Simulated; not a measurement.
# Ir wire along [110], 4 atoms a period: bands by functional and under strain, part 2 of 3

Aim: is the Ir wire along [110], 4 atoms a period a metal or a semiconductor?

DFT PBE, plane waves, PAW; relaxation of a wire's period (the session's first sound run).

So far. Step 2 (Relaxing the period): The cell's length comes to 2.531 Å with an absolute moment of 1.55 μB a cell.

## (3) The perfect wire

This step: DFT PBE, plane waves, PAW; channels and complex bands of a perfect wire.

At the relaxed period the Bloch states of the perfect wire are found at each energy: those that move forward count the open channels, and those that decay describe how a disturbance dies away inside the wire itself. An energy step of 0.035 eV is under the 0.039 eV that the program asks for its thermal average at 300 K.

Contents of input.yaml:

```yaml
crystal:
  lattice:
    - [8.735, 0.0, 0.0]
    - [0.0, 10.905, 0.0]
    - [0.0, 0.0, 2.5313855506]
  atoms:
    - { symbol: Ir, position: [0.414420662, 0.415066325, 0.0], spin: 0.34 }
    - { symbol: Ir, position: [0.672075745, 0.365588003, 0.5], spin: 0.29 }
    - { symbol: Ir, position: [0.585579338, 0.584911196, 0.5], spin: 0.34 }
    - { symbol: Ir, position: [0.327924255, 0.634389518, 0.0], spin: 0.29 }
magnetization:
  spin_polarized: true
kpoints:
  mp_grid: { grid: [1, 1, 32] }
  band_path: { path: ["Γ", Z], npoints: 50 }
scf:
  occupations: { method: fermi_dirac, width: 0.05 }
hamiltonian:
  xc: pbe
output:
  transmission:
    e_range: [-2, 2]
    de: 0.035
    kmesh: [1, 1]
    reduced_basis: true
    leads: [[0, 0]]
  dos: { e_range: [-5, 4] }
  write_potential: true
  write_density: true
  volumetric_format: npy
  elf: true
```

Command:

```sh
dft run input.yaml --threads 8 --pin off --max-ram 16384MiB --backend cpu --events-out ev --progress --plain --runs-dir out
```

Numbers of over 12 decimals in the logs are rounded to 6 here.

Output:

```text
[...]
Crystal: 4 atoms, lattice volume = 241.128 Å³
Basis set: ecut = 420 eV, 4737 PW (Γ)
Bands: 42, of which v1, the nominal top of the filled ones, is band 34 counted from 1 (33 counted from 0)
Symmetry: 4 space group operations
[...]
k-points: 17 of 32
[...]
Starting moments: Σ|m| = 1.26 μB on 4 of 4 sites
[...]
SCF iter   1: F=—  HF=-47732.262107 eV  |F-HF|=—  |Δ(HF+E_count)|=         —  Δρ=1.40e-2 (↑1.39e-2 ↓1.40e-2)  dr2=4.13e0  dr2_m=2.78e-2  M=0.822 μB ∫|m|=0.823 μB  β_m=0.30  ethr=3.10e-3  ⟨swp⟩=8.6  Hψ=6717  notcnv=0  defer=4
[...]
SCF iter  13: F=-47732.908838 eV  HF=-47732.908838 eV  |F-HF|=1.46e-10  |Δ(HF+E_count)|=   2.10e-9  Δρ=3.07e-7 (↑3.07e-7 ↓2.95e-7)  dr2=5.09e-10  dr2_m=8.47e-11  M=1.474 μB ∫|m|=1.496 μB  ethr=4.89e-12  ⟨swp⟩=4.7  Hψ=5203  notcnv=0
SCF 1 converged in 13 iterations: F = -47732.908838 eV  dr2 = 5.09e-10
[...]
transmission: 8 of 48 steps passed
transmission: 12 of 48 steps passed
[...]
transmission: 48 of 48 steps passed
WARN: The output density's exchange-correlation potential varies sharply where the density is thin. Do not read a vacuum level from v_tot or v_xc, or from such a field of the output density. On a cell that repeats whose density bears no net charge and no dipole along the vacuum's axis use v_es (v_loc + v_h of the components); under efield.dipole_correction with no amplitude use v_es + v_field, which holds any externa [...]
NSCF: frozen V_eff on 51 k-points
SCF converged after 13 iterations
Magnetization: 1.4737 μB (34.7368 up, 33.2632 down)
Absolute magnetization: 1.4962 μB (∫|ρ↑−ρ↓|, with the PAW one-centre terms)
[...]
Per-site moments (μB) at R_I (Å): [(0.323043, 1.034641), (0.278643, 1.034641), (0.323043, 1.034641), (0.278643, 1.034641)]
Free energy (F): -47732.908838 eV
[...]
Internal energy: -47732.847530 eV  (E = F + TS)
E sigma→0 (E₀):  -47732.878184 eV
Entropy (-TS):   -0.061309 eV (-15.327 meV/atom)
Fermi energy:    2.126681 eV
[...]
--- Band table (eV; the first three rows and the last of 34) ---
  k-point 0 ↑: bands = [... 30 lower, 1.3414, 1.4278, 1.6417, 1.7998, 2.4829, 2.5382, 2.7703, 3.1231, ... 4 higher]
  k-point 1 ↑: bands = [... 30 lower, 1.2278, 1.5052, 1.6601, 1.8552, 2.3639, 2.5226, 2.7432, 3.0372, ... 4 higher]
  k-point 2 ↑: bands = [... 30 lower, 1.1460, 1.5732, 1.7110, 1.9885, 2.0845, 2.4595, 2.6727, 2.8045, ... 4 higher]
  k-point 16 ↓: bands = [... 30 lower, 2.0619, 2.0619, 2.3361, 2.3361, 3.5939, 3.5939, 5.8146, 5.8146, ... 4 higher]
--- Transmission ---
  basis      : 841 plane waves across, 4 finite elements along
  points     : 1, standing for a mesh of 1 x 1
  filling    : by the input's occupations and mesh, since the crystals that have channels conduct as metals do. If one of these is a semiconductor, that mesh has misplaced its level
  energies   : 115 from -2.000000 to 1.990000 eV about the Fermi level, 0.035000 eV apart; the leads are filled to 0.000000 eV, and channels, transmission and decay are at -0.005000 eV
  crystal 0  : Ir4, at the sites [0, 0], period 2.5314 Å: whole cells are its period
    offset         : up to 0.0000 Å between an atom of the period and one for which it stands
    filled         : 3.5 meV over the level at which it is neutral
    channels       : 6.000000e0 up, 1.000000e1 down
    conductance    : 6.2200e14 S/m² at 300 K; may be off by some 0.0 % by where its bands' edges are placed, 0.1 % from the distance to neutral
```

The job ended after 2.2 min (8 threads of Intel Xeon 6975P-C (Granite Rapids), shared host; peak memory 2.6 GiB; 13 min of CPU time).

Numbers from this step:

```
energy at zero smearing                                   : -47732.8782 eV
total moment                                              : 1.474 μB
absolute moment                                           : 1.496 μB
channels at the energy nearest the Fermi level, spin up   : 6
channels at the energy nearest the Fermi level, spin down : 10
conductance of the lead as this run defines it            : 7.647 G₀
band gap                                                  : 0 eV
```

Table of open channels of the lead by energy, zero at the Fermi level:

```csv
energy (eV),spin up,spin down
-2.000,4,4
-1.790,8,4
-1.615,8,8
-1.405,7,8
-1.195,8,7
-0.985,8,7
-0.810,8,8
-0.600,8,8
-0.390,9,10
-0.215,8,7
-0.005,6,10
0.205,6,6
0.415,6,6
0.590,6,5
0.800,5,6
1.010,6,5
1.185,6,7
1.395,5,6
1.605,4,5
1.815,5,4
```

Spin up; the slowest values at each energy, most degenerate partners merged, listed up to 1.5 1/Å. Table of Im kz of the slowest decaying states by energy, zero at the Fermi level:

```csv
energy (eV),decay 1 (Å⁻¹),decay 2 (Å⁻¹),decay 3 (Å⁻¹),decay 4 (Å⁻¹)
-2.0000,0.0707,0.0750,0.249,0.267
-1.7550,0.0805,0.275,0.297,0.298
-1.5100,0.0153,0.0734,0.193,0.274
-1.2650,0.109,0.128,0.151,0.229
-0.9850,0.0119,0.107,0.162,0.288
-0.7400,0.0413,0.0503,0.0782,0.233
-0.4950,0.0319,0.0355,0.0649,0.133
-0.2500,0.177,0.220,0.292,0.326
-0.0050,0.0902,0.139,0.219,0.326
0.2400,0.148,0.178,0.264,0.286
0.4850,0.0784,0.188,0.189,0.270
0.7650,0.107,0.125,0.153,0.220
1.0100,0.0309,0.160,0.195,0.246
1.2550,0.0871,0.110,0.266,0.303
1.5000,0.0614,0.110,0.113,0.187
1.7450,0.0244,0.113,0.140,0.266
```

Spin down; the slowest values at each energy, most degenerate partners merged, listed up to 1.5 1/Å. The Im kz of the slowest decaying states by energy, zero at the Fermi level:

```csv
energy (eV),decay 1 (Å⁻¹),decay 2 (Å⁻¹),decay 3 (Å⁻¹),decay 4 (Å⁻¹)
-2.000,0.0677,0.115,0.261,0.316
-1.790,0.0714,0.0731,0.233,0.265
-1.615,0.0965,0.304,0.312,0.329
-1.405,0.0245,0.0551,0.251,0.307
-1.195,0.00848,0.0416,0.103,0.180
-0.985,0.00941,0.118,0.128,0.217
-0.810,0.0493,0.115,0.192,0.298
-0.600,0.0415,0.0846,0.0953,0.292
-0.390,0.0587,0.118,0.236,0.400
-0.215,0.0926,0.141,0.149,0.186
-0.005,0.205,0.212,0.356,0.435
0.205,0.0798,0.133,0.169,0.186
0.415,0.103,0.122,0.266,0.283
0.590,0.0437,0.0533,0.170,0.218
0.800,0.108,0.153,0.200,0.282
1.010,0.0871,0.136,0.203,0.208
1.185,0.159,0.191,0.258,0.398
1.395,0.0930,0.119,0.228,0.303
1.605,0.0723,0.106,0.138,0.293
1.815,0.0492,0.106,0.119,0.221
```

The electronic bands at the labelled points (eV, zero at the Fermi level):

```csv
point,up 34,up 35,up 36,up 37,down 32,down 33,down 34,down 35
Γ,-0.33,0.36,0.41,0.64,-0.48,-0.27,-0.01,0.53
halfway,-0.78,-0.48,-0.07,0.42,-0.96,-0.69,-0.51,-0.11
Z,-0.22,1.26,1.26,3.54,-0.06,0.21,0.21,1.47
```

Spin density in the ca plane at fractional y = 0.366, with atoms of Ir within 0.2 Å of it.

Ten even steps from '_' (0.00 e/Å³) to '@' (0.22 e/Å³), each cell a mean:
```
__________________________
__________________________
__________________________
__________........________
______....::----::....____
______..--**@@@@**--..____
________..--####--..______
______......====......____
________..==@@@@==..______
________::++@@@@++::______
__________..::::..________
__________________________
::----::..________..::----
==++++--..________..--++++
----::..____________..::--
==--::..____________..::--
::::..________________..::
__________________________
__________________________
__________________________
__________________________
__________________________
__________________________
__________________________
```
Columns run along c (2.5 Å), rows up along a (8.7 Å). Atoms in or near the plane, at fractional coordinates: Ir at (0.50, 0.67).

ELF in the ca plane at fractional y = 0.366, with atoms of Ir within 0.2 Å of it. It is the smooth field of the valence electrons, not physical close to the nuclei.

Ten even steps from '_' (0.00) to '@' (0.67), each cell a mean:
```
__________________________
..________________________
::::....................::
==----::::::::::::::::----
++++==----------------==++
**++====++**####**++====++
++++++##@@@@@@@@@@@@##++++
++==++%%@@%%++++%%@@%%++==
======##@@@@%%%%@@@@##====
========**########**======
====++++============++++==
==========================
%%####++============++####
@@@@@@##++==++++==++##@@@@
@@@@%%**++++****++++**%%@@
####**++==++****++==++**##
++========++****++========
--------====++++====------
::::::::::--------::::::::
..........................
__________________________
__________________________
__________________________
__________________________
```
Columns run along c (2.5 Å), rows up along a (8.7 Å). Atoms in or near the plane, at fractional coordinates: Ir at (0.50, 0.67).

Valence density in the ca plane at fractional y = 0.366, with atoms of Ir within 0.2 Å of it. It is the smooth field of the valence electrons, not physical close to the nuclei.

Ten even steps from '0' (0.0 e/Å³) to '9' (9.0 e/Å³), each cell a mean:
```
0000000000000
0000000000000
0000000000000
0000000000000
0000000000000
0000122221000
0012478874210
0013699996310
0012578875210
0001233332100
0000000000000
0000000000000
3321000000123
6542100001245
5431000000134
2110000000011
0000000000000
0000000000000
0000000000000
0000000000000
0000000000000
0000000000000
0000000000000
0000000000000
```
Columns run along c (2.5 Å), rows up along a (8.7 Å). Atoms in or near the plane, at fractional coordinates: Ir at (0.50, 0.67).

By hand: the program gives 6.2200 × 10^14 S/m² over the cell's cross-section of 95.26 Å² = 9.526 × 10^-19 m², so one cell conducts 5.925 × 10^-4 S. Divided by G0 = 2e²/h = 7.748 × 10^-5 S this is 7.65 G0, a resistance of 1.69 kΩ.

At the computed energy nearest the Fermi level there are 6 spin-up and 10 spin-down channels, and the thermal average gives 7.65 G₀.

## (4) Levels at the same atoms, level LDA, cutoff 420 eV

This step: DFT LDA, plane waves, PAW; bands of a perfect wire at the PBE geometry.

The atoms stay at the PBE geometry and the functional changes. At fixed atoms LDA and the gradient-corrected functionals usually give like bands; this run checks that. Against the first PBE run of this kind, the mesh along the wire has 24 points against 32.

input.yaml, the sections that differ from step 3:

```yaml
kpoints:
  mp_grid: { grid: [1, 1, 24] }
  band_path: { path: ["Γ", Z], npoints: 50 }
hamiltonian:
  xc: lda
# crystal, magnetization, scf: as in step 3
# output: removed
```

Output:

```text
[...]
Crystal: 4 atoms, lattice volume = 241.128 Å³
Basis set: ecut = 420 eV, 4737 PW (Γ)
Bands: 42, of which v1, the nominal top of the filled ones, is band 34 counted from 1 (33 counted from 0)
Symmetry: 4 space group operations
[...]
k-points: 13 of 24
[...]
Starting moments: Σ|m| = 1.26 μB on 4 of 4 sites
[...]
SCF iter   1: F=—  HF=-46643.108117 eV  |F-HF|=—  |Δ(HF+E_count)|=         —  Δρ=1.52e-2 (↑1.52e-2 ↓1.45e-2)  dr2=4.36e0  dr2_m=5.86e-2  M=0.413 μB ∫|m|=0.414 μB  β_m=0.30  ethr=3.10e-3  ⟨swp⟩=8.7  Hψ=5158  notcnv=0  defer=4
[...]
SCF iter  14: F=-46643.483785 eV  HF=-46643.483785 eV  |F-HF|=1.09e-9  |Δ(HF+E_count)|=  2.98e-10  Δρ=2.45e-7 (↑2.29e-7 ↓2.45e-7)  dr2=1.24e-9  dr2_m=2.71e-12  M=0.524 μB ∫|m|=0.527 μB  ethr=3.12e-12  ⟨swp⟩=4.6  Hψ=4074  notcnv=0
SCF 1 converged in 14 iterations: F = -46643.483785 eV  dr2 = 1.24e-9
[...]
SCF converged after 14 iterations
Magnetization: 0.5243 μB (34.2622 up, 33.7378 down)
Absolute magnetization: 0.5273 μB (∫|ρ↑−ρ↓|, with the PAW one-centre terms)
[...]
Per-site moments (μB) at R_I (Å): [(0.115524, 1.034641), (0.099600, 1.034641), (0.115524, 1.034641), (0.099600, 1.034641)]
Free energy (F): -46643.483785 eV
[...]
Internal energy: -46643.400406 eV  (E = F + TS)
E sigma→0 (E₀):  -46643.442096 eV
Entropy (-TS):   -0.083379 eV (-20.845 meV/atom)
Fermi energy:    1.771253 eV
[...]
--- Band table (eV; the first three rows and the last of 26) ---
  k-point 0 ↑: bands = [... 30 lower, 1.0800, 1.1515, 1.3801, 1.5502, 2.2116, 2.2524, 2.4788, 2.8387, ... 4 higher]
  k-point 1 ↑: bands = [... 30 lower, 0.8984, 1.2630, 1.3999, 1.6535, 2.0149, 2.2259, 2.4312, 2.6843, ... 4 higher]
  k-point 2 ↑: bands = [... 30 lower, 0.9629, 1.2221, 1.5553, 1.6014, 1.8436, 2.1137, 2.3236, 2.3251, ... 4 higher]
  k-point 12 ↓: bands = [... 30 lower, 1.6482, 1.6482, 1.8395, 1.8395, 3.1493, 3.1493, 5.4217, 5.4217, ... 4 higher]
```

Run time: 5.1 s. Hardware: 8 threads; peak memory 0.95 GiB; 34 s of CPU time.

Numbers from this step:

```
energy at zero smearing : -46643.4421 eV
total moment            : 0.5243 μB
absolute moment         : 0.5273 μB
```

The electronic bands at the labelled points (eV, zero at the Fermi level):

```csv
point,up 33,up 34,up 35,up 36,down 32,down 33,down 34,down 35
Γ,-0.39,-0.22,0.44,0.48,-0.55,-0.32,-0.14,0.50
halfway,-0.81,-0.68,-0.32,0.05,-1.02,-0.74,-0.60,-0.22
Z,-0.05,-0.05,1.31,1.31,-0.12,0.07,0.07,1.38
```

Site moment by atom:

```csv
atom,site moment (μB)
Ir1,0.116
Ir2,0.100
Ir3,0.116
Ir4,0.100
```

Bands cross the Fermi level, as under PBE at the relaxed period, with an absolute moment of 0.53 μB a cell.

## (5) Levels at the same atoms, level PBEsol, cutoff 420 eV

This step: DFT PBEsol, plane waves, PAW; bands of a perfect wire at the PBE geometry.

The atoms stay at the PBE geometry and the functional changes. At fixed atoms LDA and the gradient-corrected functionals usually give like bands; this run checks that. Against the first PBE run of this kind, the mesh along the wire has 24 points against 32.

input.yaml: that of step 4 with these lines changed.

```diff
@@ -18,2 +18,2 @@
 hamiltonian:
-  xc: lda
+  xc: pbesol
```

Output:

```text
[...]
Crystal: 4 atoms, lattice volume = 241.128 Å³
Basis set: ecut = 420 eV, 4737 PW (Γ)
Bands: 42, of which v1, the nominal top of the filled ones, is band 34 counted from 1 (33 counted from 0)
Symmetry: 4 space group operations
[...]
k-points: 13 of 24
[...]
Starting moments: Σ|m| = 1.26 μB on 4 of 4 sites
[...]
k-point 0 ↑: bands = [... 30 lower, 1.2401, 1.3188, 1.5413, 1.6959, 2.3858, 2.4387, 2.6664, 3.0184, ... 4 higher]
  k-point 1 ↑: bands = [... 30 lower, 1.0579, 1.4396, 1.5617, 1.7919, 2.1838, 2.4083, 2.6177, 2.8661, ... 4 higher]
  k-point 2 ↑: bands = [... 30 lower, 1.1146, 1.4051, 1.7056, 1.7630, 1.9825, 2.2857, 2.5027, 2.5082, ... 4 higher]
  k-point 12 ↓: bands = [... 30 lower, 1.9386, 1.9386, 2.1891, 2.1891, 3.4578, 3.4578, 5.6718, 5.6718, ... 4 higher]
[key lines of the parts left out:]
SCF converged after 13 iterations
Magnetization: 1.3549 μB (34.6775 up, 33.3225 down)
Free energy (F): -47186.585309 eV
Fermi energy:    2.009675 eV
```

Run time: 5.8 s. Hardware: 8 threads; peak memory 0.95 GiB; 39 s of CPU time.

The electronic bands at the labelled points (eV, zero at the Fermi level):

```csv
point,up 33,up 34,up 35,up 36,down 32,down 33,down 34,down 35
Γ,-0.47,-0.31,0.38,0.43,-0.49,-0.27,-0.05,0.52
halfway,-0.88,-0.77,-0.45,-0.05,-0.97,-0.70,-0.53,-0.13
Z,-0.19,-0.19,1.26,1.26,-0.07,0.18,0.18,1.45
```

Bands cross the Fermi level, as under PBE at the relaxed period, with an absolute moment of 1.37 μB a cell.

## (6) Levels at the same atoms, level r2SCAN, cutoff 500 eV

This step: DFT r2SCAN, plane waves, PAW; bands of a perfect wire at the PBE geometry.

The atoms stay at the PBE geometry and the functional changes. r2SCAN also reads the kinetic-energy density; it often gives larger moments and wider gaps than PBE, at a higher cost. Against the first PBE run of this kind, the cutoff is 500 eV against 420 and the mesh along the wire has 24 points against 32.

input.yaml: that of step 5 with these lines changed.

```diff
@@ -18,2 +18,2 @@
 hamiltonian:
-  xc: pbesol
+  xc: r2scan
```

Output:

```text
[...]
Crystal: 4 atoms, lattice volume = 241.128 Å³
Basis set: ecut = 500 eV, 6125 PW (Γ), exchange–correlation on 256×320×80 points (64 copies of the dense FFT grid, shifted against one another)
Bands: 42, of which v1, the nominal top of the filled ones, is band 34 counted from 1 (33 counted from 0)
Symmetry: 4 space group operations
[...]
k-points: 13 of 24
[...]
k-point 0 ↑: bands = [... 30 lower, 1.0427, 1.1979, 1.4428, 1.6228, 2.3312, 2.4624, 2.6161, 2.9462, ... 4 higher]
  k-point 1 ↑: bands = [... 30 lower, 0.8756, 1.3361, 1.4916, 1.6587, 2.1170, 2.3982, 2.5762, 2.8153, ... 4 higher]
  k-point 2 ↑: bands = [... 30 lower, 0.9788, 1.3511, 1.5666, 1.6634, 1.8339, 2.2128, 2.4452, 2.4860, ... 4 higher]
  k-point 12 ↓: bands = [... 30 lower, 1.9383, 1.9383, 2.5347, 2.5347, 3.6836, 3.6836, 5.9242, 5.9242, ... 4 higher]
[key lines of the parts left out:]
SCF converged after 19 iterations
Magnetization: 1.9799 μB (34.9900 up, 33.0100 down)
Free energy (F): -47785.986360 eV
Fermi energy:    2.033967 eV
```

Run time: 15 s. Hardware: 8 threads; peak memory 1.4 GiB; 1.7 min of CPU time.

The electronic bands at the labelled points (eV, zero at the Fermi level):

```csv
point,up 34,up 35,up 36,up 37,down 32,down 33,down 34,down 35
Γ,-0.41,0.30,0.43,0.58,-0.42,-0.27,0.24,0.53
halfway,-0.93,-0.76,-0.25,0.38,-1.03,-0.69,-0.40,0.02
Z,-0.37,1.29,1.29,3.66,-0.10,0.50,0.50,1.65
```

Bands cross the Fermi level, as under PBE at the relaxed period, with an absolute moment of 2.08 μB a cell.

## (7) Levels at the same atoms, level PBE, no spin, cutoff 420 eV

This step: DFT PBE, plane waves, PAW; bands of a perfect wire at the PBE geometry.

The same atoms without spin show what the magnetic order does to the bands. Against the first PBE run of this kind, the mesh along the wire has 24 points against 32.

input.yaml, the sections that differ from step 6:

```yaml
crystal:
  lattice:
    - [8.735, 0.0, 0.0]
    - [0.0, 10.905, 0.0]
    - [0.0, 0.0, 2.5313855506]
  atoms:
    - { symbol: Ir, position: [0.414420662, 0.415066325, 0.0] }
    - { symbol: Ir, position: [0.672075745, 0.365588003, 0.5] }
    - { symbol: Ir, position: [0.585579338, 0.584911196, 0.5] }
    - { symbol: Ir, position: [0.327924255, 0.634389518, 0.0] }
hamiltonian:
  xc: pbe
# kpoints, scf: as in step 6
# magnetization: removed
```

Output:

```text
[...]
Crystal: 4 atoms, lattice volume = 241.128 Å³
Basis set: ecut = 420 eV, 4737 PW (Γ)
Bands: 41, of which v1, the nominal top of the filled ones, is band 34 counted from 1 (33 counted from 0)
Symmetry: 4 space group operations
[...]
k-points: 13 of 24
[...]
--- Band table (eV; the first three rows and the last of 13) ---
  k-point 0: bands = [... 30 lower, 1.4663, 1.5301, 1.7442, 1.9561, 2.5882, 2.6346, 2.8488, 3.2116, ... 3 higher]
  k-point 1: bands = [... 30 lower, 1.2827, 1.6382, 1.7701, 2.0580, 2.3929, 2.6064, 2.8033, 3.0556, ... 3 higher]
  k-point 2: bands = [... 30 lower, 1.3520, 1.5879, 1.9373, 1.9806, 2.2463, 2.4928, 2.6943, 2.7001, ... 3 higher]
  k-point 12: bands = [... 30 lower, 1.9476, 1.9476, 2.1146, 2.1146, 3.4822, 3.4822, 5.7350, 5.7350, ... 3 higher]
[key lines of the parts left out:]
SCF converged after 10 iterations
Free energy (F): -47732.891864 eV
Fermi energy:    2.111067 eV
```

Wall time 2.2 s (8 threads); peak memory 0.81 GiB.

Electronic bands along the path, in eV, zero at the Fermi level:

```csv
point,band 31,band 32,band 33,band 34,band 35,band 36,band 37,band 38
Γ,-0.64,-0.58,-0.37,-0.15,0.48,0.52,0.74,1.10
halfway,-1.46,-1.07,-0.78,-0.64,-0.27,0.11,0.56,0.81
Z,-0.16,-0.16,0.00,0.00,1.37,1.37,3.62,3.62
```

Bands cross the Fermi level, as under PBE at the relaxed period.

(Part 2 of 3 ends here.)

[Logs are printed without paths, hosts, clocks, repeated set-up lines and the standing remarks that a program may print on its own settings, such as how far it seeks lower states.]

[Hosts, paths, dates, database ids (printed as entryN), source tags and the programs' standing remarks are cut or masked in the printed files.]
